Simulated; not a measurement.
# Simulated STM of Pt(110)-(3x1)-Sn surface alloy, part 2 of 2

Wanted: filled- and empty-state images of Pt(110)-(3x1)-Sn surface alloy.

Plane-wave DFT, r2SCAN, built-in PAW (the session's first sound run).

So far, work function, upper face (eV): step 2 (relaxation) 4.87.

### 3. Images and spectra (continued)

Band density in the cb plane at fractional x = 0.000, with atoms of Pt and Sn within 0.2 Å of it.

Ten steps, logarithmic in the rise over the least value, from '0' (0.00 Å⁻³) to '9' (0.20 Å⁻³), each cell a mean:
```
01247989862478898515887775310000000000000000
00135678741246775313677553210000000000000000
00112345420013542101354322100000000000000000
00011122110011221000122111100000000000000000
00012455420023443100011121100000000000000000
00124677741136776310011122110000000000000000
00135788752146776410001012210000000000000000
00135788752146776410000012210000000000000000
00124678741146776310011122210000000000000000
00012455421024554200011122100000000000000000
00001122100011221000111111100000000000000000
00112234320013432101344222100000000000000000
00135667641236765313677543210000000000000000
01247889862377888515887764310000000000000000
01247999973489999616888875310000000000000000
01246788862478877514678764210000000000000000
00124576541245764202456543210000000000000000
00112233210012331000122222100000000000000000
00112222210012321000122221100000000000000000
00123566531145653201356543110000000000000000
01246788862378876414678764210000000000000000
01247999973489999616888875310000000000000000
```
Columns run along c (16.0 Å, from fractional 0.27 to 0.97 of the cell), rows up along b (8.3 Å). Atoms in or near the plane, at fractional coordinates: Pt at (0.37, 0.00), Pt at (0.37, 0.33), Pt at (0.37, 0.67), Pt at (0.49, 0.00), Pt at (0.49, 0.33), Pt at (0.50, 0.67), Pt at (0.61, 0.00), Pt at (0.61, 0.34), Sn at (0.62, 0.67).

Band density in the cb plane at fractional x = 0.000, with atoms of Pt and Sn within 0.2 Å of it.

Values in units of 1e-1 Å⁻³, 12 rows by 16 columns, each cell a mean:
```
0.0 0.9 3.5 1.4 1.3 2.6 0.5 2.5 2.1 0.3 0.0 0.0 0.0 0.0 0.0 0.0
0.0 0.2 0.5 0.2 0.1 0.4 0.1 0.5 0.5 0.1 0.0 0.0 0.0 0.0 0.0 0.0
0.0 0.5 1.3 0.4 0.2 0.8 0.1 0.1 0.1 0.1 0.0 0.0 0.0 0.0 0.0 0.0
0.1 2.1 6.2 3.1 1.0 2.9 0.9 0.1 0.1 0.2 0.0 0.0 0.0 0.0 0.0 0.0
0.1 1.6 4.5 2.2 0.7 2.4 0.6 0.1 0.1 0.2 0.0 0.0 0.0 0.0 0.0 0.0
0.0 0.2 0.6 0.2 0.1 0.4 0.1 0.1 0.1 0.1 0.0 0.0 0.0 0.0 0.0 0.0
0.0 0.3 1.1 0.4 0.3 0.8 0.1 1.0 0.9 0.1 0.0 0.0 0.0 0.0 0.0 0.0
0.1 1.2 4.3 1.8 1.8 3.4 0.7 3.1 2.6 0.3 0.0 0.0 0.0 0.0 0.0 0.0
0.1 1.0 3.4 1.3 1.3 2.7 0.5 1.8 2.5 0.3 0.0 0.0 0.0 0.0 0.0 0.0
0.0 0.2 0.5 0.2 0.1 0.4 0.1 0.3 0.4 0.1 0.0 0.0 0.0 0.0 0.0 0.0
0.0 0.3 1.1 0.3 0.3 0.9 0.1 0.6 0.8 0.1 0.0 0.0 0.0 0.0 0.0 0.0
0.1 1.3 4.3 1.8 1.8 3.5 0.7 2.6 3.0 0.3 0.0 0.0 0.0 0.0 0.0 0.0
```
Columns run along c (16.0 Å, from fractional 0.27 to 0.97 of the cell), rows up along b (8.3 Å). Atoms in or near the plane, at fractional coordinates: Pt at (0.37, 0.00), Pt at (0.37, 0.33), Pt at (0.37, 0.67), Pt at (0.49, 0.00), Pt at (0.49, 0.33), Pt at (0.50, 0.67), Pt at (0.61, 0.00), Pt at (0.61, 0.34), Sn at (0.62, 0.67).

Band density in the cb plane at fractional x = 0.000, with atoms of Pt and Sn within 0.2 Å of it.

Values in Å⁻³, 12 rows by 16 columns, each cell a mean:
```
0.0 0.2 0.7 0.3 0.2 0.5 0.1 0.6 0.5 0.1 0.0 0.0 0.0 0.0 0.0 0.0
0.0 0.0 0.1 0.0 0.0 0.1 0.0 0.1 0.1 0.0 0.0 0.0 0.0 0.0 0.0 0.0
0.0 0.1 0.3 0.1 0.0 0.2 0.0 0.0 0.0 0.0 0.0 0.0 0.0 0.0 0.0 0.0
0.0 0.3 1.1 0.5 0.2 0.6 0.2 0.0 0.0 0.0 0.0 0.0 0.0 0.0 0.0 0.0
0.0 0.3 0.8 0.4 0.2 0.5 0.1 0.0 0.0 0.0 0.0 0.0 0.0 0.0 0.0 0.0
0.0 0.1 0.1 0.0 0.0 0.1 0.0 0.0 0.0 0.0 0.0 0.0 0.0 0.0 0.0 0.0
0.0 0.1 0.2 0.1 0.1 0.2 0.0 0.2 0.2 0.0 0.0 0.0 0.0 0.0 0.0 0.0
0.0 0.2 0.9 0.4 0.3 0.6 0.1 0.7 0.6 0.1 0.0 0.0 0.0 0.0 0.0 0.0
0.0 0.2 0.7 0.3 0.2 0.5 0.1 0.4 0.6 0.1 0.0 0.0 0.0 0.0 0.0 0.0
0.0 0.0 0.1 0.0 0.0 0.1 0.0 0.1 0.1 0.0 0.0 0.0 0.0 0.0 0.0 0.0
0.0 0.1 0.2 0.1 0.1 0.2 0.0 0.1 0.2 0.0 0.0 0.0 0.0 0.0 0.0 0.0
0.0 0.2 0.9 0.4 0.3 0.6 0.1 0.6 0.7 0.1 0.0 0.0 0.0 0.0 0.0 0.0
```
Columns run along c (16.0 Å, from fractional 0.27 to 0.97 of the cell), rows up along b (8.3 Å). Atoms in or near the plane, at fractional coordinates: Pt at (0.37, 0.00), Pt at (0.37, 0.33), Pt at (0.37, 0.67), Pt at (0.49, 0.00), Pt at (0.49, 0.33), Pt at (0.50, 0.67), Pt at (0.61, 0.00), Pt at (0.61, 0.34), Sn at (0.62, 0.67).

By hand: a state at energy E under a flat barrier decays with κ = 0.512 √(barrier in eV) Å⁻¹. For the window at +0.2 V the mean barrier is 4.88 − (+0.10) = 4.78 eV, so κ = 1.12 Å⁻¹ for states at the zone centre; the fit gives 1.19 Å⁻¹. It is larger, as for states with momentum along the surface, which decay faster.

Over the biases and setpoints the corrugation runs from 0.30 to 1.00 Å.

### 4. Varying the input

A run with a changed input: it repeats the earlier run that gave the images with kpoints.mp_grid.grid from [16, 8, 1] to [4, 2, 1]; its output block differs too.

input.yaml

```yaml
crystal:
  lattice:
    - [3.92, 0.0, 0.0]
    - [0.0, 8.3155757468, 0.0]
    - [0.0, 0.0, 22.8917171645]
  atoms:
    - { symbol: Pt, position: [0.0, 1.7e-09, 0.3713133418] }
    - { symbol: Pt, position: [0.0, 0.3333333317, 0.3713133418] }
    - { symbol: Pt, position: [0.0, 0.6666666667, 0.3713133418] }
    - { symbol: Pt, position: [0.5, 0.1666666667, 0.4318561696] }
    - { symbol: Pt, position: [0.5, 0.5000000017, 0.4318561696] }
    - { symbol: Pt, position: [0.5, 0.8333333317, 0.4318561696] }
    - { symbol: Pt, position: [0.0, 0.0014398969, 0.4912140726] }
    - { symbol: Pt, position: [0.0, 0.3318934364, 0.4912140726] }
    - { symbol: Pt, position: [0.0, 0.6666666667, 0.4954601268] }
    - { symbol: Pt, position: [0.5, 0.1666666667, 0.5586194127] }
    - { symbol: Pt, position: [0.5, 0.5026236882, 0.5589526115] }
    - { symbol: Pt, position: [0.5, 0.8307096451, 0.5589526115] }
    - { symbol: Pt, position: [0.0, -0.0025511772, 0.6098446208] }
    - { symbol: Pt, position: [0.0, 0.3358845106, 0.6098446208] }
    - { symbol: Sn, position: [0.0, 0.6666666667, 0.6223543136] }
kpoints:
  mp_grid: { grid: [4, 2, 1] }
hamiltonian:
  xc: r2scan
scf:
  occupations: { method: fermi_dirac, width: 0.05 }
  convergence: { dr2_threshold: 1.0e-09 }
  n_extra_bands: 30
efield:
  axis: 3
  dipole_correction: true
  ramp_position: 0.97
  ramp_width: 0.06
output:
  band_densities: [{ e_range: [-0.7, 0] }, { e_range: [0, 0.7] }]
  write_potential: true
  write_density: true
  volumetric_format: npy
```

Run with:

```sh
> dft run input.yaml --threads 8 --pin off --max-ram 12288MiB --backend cpu --events-out ev --progress --plain --runs-dir out
```

The job ended after 39 s (8 threads of Intel Xeon 6975P-C (Granite Rapids), shared host; peak memory 4.3 GiB; 4.8 min of CPU time).

```tsv
quantity	this run	earlier run	difference
work function, upper face (eV)	4.848	4.875	-0.027
work function, lower face (eV)	5.269	5.322	-0.054
dipole along the normal (e·Å)	0.07580	0.08051	-0.0047
decay constant at -0.7 V (Å⁻¹)	1.256	1.249	0.0065
corrugation at -0.7 V, setpoint from 2.5 Å (Å)	1.009	0.9998	0.0087
decay constant at +0.7 V (Å⁻¹)	1.214	1.201	0.012
corrugation at +0.7 V, setpoint from 2.5 Å (Å)	0.8305	0.7512	0.079
```

What moves beyond 0.01 in its unit (for the dipole 0.5 % and 5e-5 e·Å, for corrugations under 0.1 Å a tenth of their size): dipole along the normal (-0.00471 e·Å), corrugation at +0.7 V, setpoint from 2.5 Å (+0.0792 Å), work function, lower face (-0.0536 eV), work function, upper face (-0.0275 eV) and decay constant at +0.7 V (+0.0124 Å⁻¹).

The change shows in the results, which are not taken further.

### 5. Varying the input

This step: plane-wave DFT, r2SCAN, built-in PAW; Tersoff-Hamann images, but for the change named below.

Another changed input: it repeats the earlier run that gave the images with magnetization to spin_polarized: true, scf.occupations.method from fermi_dirac to gaussian, scf.occupations.width from 0.05 to 0.2 and basis.ecutrho_ratio to 4; its output block differs too.

input.yaml

```yaml
crystal:
  lattice:
    - [3.92, 0.0, 0.0]
    - [0.0, 8.3155757468, 0.0]
    - [0.0, 0.0, 22.8917171645]
  atoms:
    - { symbol: Pt, position: [0.0, 1.7e-09, 0.3713133418], spin: 4.0 }
    - { symbol: Pt, position: [0.0, 0.3333333317, 0.3713133418], spin: 4.0 }
    - { symbol: Pt, position: [0.0, 0.6666666667, 0.3713133418], spin: 1.0 }
    - { symbol: Pt, position: [0.5, 0.1666666667, 0.4318561696], spin: -2.0 }
    - { symbol: Pt, position: [0.5, 0.5000000017, 0.4318561696], spin: -2.0 }
    - { symbol: Pt, position: [0.5, 0.8333333317, 0.4318561696], spin: -0.5 }
    - { symbol: Pt, position: [0.0, 0.0014398969, 0.4912140726], spin: -1.0 }
    - { symbol: Pt, position: [0.0, 0.3318934364, 0.4912140726], spin: -1.0 }
    - { symbol: Pt, position: [0.0, 0.6666666667, 0.4954601268], spin: 4.0 }
    - { symbol: Pt, position: [0.5, 0.1666666667, 0.5586194127], spin: 2.0 }
    - { symbol: Pt, position: [0.5, 0.5026236882, 0.5589526115], spin: -0.5 }
    - { symbol: Pt, position: [0.5, 0.8307096451, 0.5589526115], spin: 1.0 }
    - { symbol: Pt, position: [0.0, -0.0025511772, 0.6098446208], spin: 2.0 }
    - { symbol: Pt, position: [0.0, 0.3358845106, 0.6098446208], spin: 4.0 }
    - { symbol: Sn, position: [0.0, 0.6666666667, 0.6223543136], spin: -1.0 }
kpoints:
  mp_grid: { grid: [16, 8, 1] }
hamiltonian:
  xc: r2scan
scf:
  occupations: { method: gaussian, width: 0.2 }
  convergence: { dr2_threshold: 1.0e-09 }
  n_extra_bands: 30
efield:
  axis: 3
  dipole_correction: true
  ramp_position: 0.97
  ramp_width: 0.06
output:
  band_densities: [{ e_range: [-0.7, 0] }, { e_range: [0, 0.7] }]
  write_potential: true
  write_density: true
  volumetric_format: npy
magnetization:
  spin_polarized: true
basis:
  ecutrho_ratio: 4
```

Wall time 17 min (8 threads); peak memory 10 GiB; 2.2 h of CPU time.

```tsv
quantity	this run	earlier run	difference
work function, upper face (eV)	4.874	4.875	-0.0012
work function, lower face (eV)	5.313	5.322	-0.0087
dipole along the normal (e·Å)	0.07915	0.08051	-0.0014
total moment (μB)	2.096	0	2.1
decay constant at -0.7 V (Å⁻¹)	1.249	1.249	-2.8e-4
corrugation at -0.7 V, setpoint from 2.5 Å (Å)	0.9437	0.9998	-0.056
decay constant at +0.7 V (Å⁻¹)	1.202	1.201	5.8e-4
corrugation at +0.7 V, setpoint from 2.5 Å (Å)	0.7429	0.7512	-0.0084
```

What moves beyond 0.01 in its unit (for the dipole 0.5 % and 5e-5 e·Å, for corrugations under 0.1 Å a tenth of their size): total moment (+2.1 μB), corrugation at -0.7 V, setpoint from 2.5 Å (-0.0561 Å) and dipole along the normal (-0.00137 e·Å).

The change shows in the results, which are not taken further.

### 6. Summary of results

| Property | Result |
| --- | --- |
| work function | 4.88 eV |
| filled states, sample bias -0.2 V, setpoint the mean density at 2.5 Å | corrugation 0.71 Å, highest over Sn |
| filled states, sample bias -0.2 V, setpoint the mean density at 4 Å | corrugation 0.30 Å, highest over Pt |
| filled states, sample bias -0.7 V, setpoint the mean density at 2.5 Å | corrugation 1.00 Å, highest over Sn |
| filled states, sample bias -0.7 V, setpoint the mean density at 4 Å | corrugation 0.64 Å, highest over Sn |
| filled states, sample bias -1.5 V, setpoint the mean density at 2.5 Å | corrugation 0.96 Å, highest over Sn |
| filled states, sample bias -1.5 V, setpoint the mean density at 4 Å | corrugation 0.61 Å, highest over Sn |
| empty states, sample bias +0.2 V, setpoint the mean density at 2.5 Å | corrugation 0.78 Å, highest over Pt |
| empty states, sample bias +0.2 V, setpoint the mean density at 4 Å | corrugation 0.39 Å, highest over Pt |
| empty states, sample bias +0.7 V, setpoint the mean density at 2.5 Å | corrugation 0.75 Å, highest over Sn |
| empty states, sample bias +0.7 V, setpoint the mean density at 4 Å | corrugation 0.48 Å, highest 1.4 Å off the nearest upper atom (Pt) |
| empty states, sample bias +1.5 V, setpoint the mean density at 2.5 Å | corrugation 0.98 Å, highest over Sn |
| empty states, sample bias +1.5 V, setpoint the mean density at 4 Å | corrugation 0.58 Å, highest over Sn |

What this shows: The bright spots lie over Sn or, by bias and height, over Pt in the filled states and over Pt or, by bias and height, over Sn or, by bias and height, over a site between the upper atoms in the empty states, with corrugations from 0.30 to 1.00 Å. Between 3 and 5 Å the density falls as exp(−2κz) with κ from 1.11 to 1.28 Å⁻¹, so the current drops by a factor of 9.2 to 13 per ångström. The Tersoff-Hamann model takes an s-wave tip and leaves out forces between tip and sample. Images nearer than 3 Å are at the edge of what it can describe. The in-plane cell was held at the value typed in, not relaxed. Spin-orbit coupling is left out, which matters for the bands of elements this heavy.

[Logs are printed without paths, hosts, clocks, repeated set-up lines and the standing remarks that a program may print on its own settings, such as how far it seeks lower states.]

[Hosts, paths, dates, database ids (printed as entryN), source tags and the programs' standing remarks are cut or masked in the printed files.]
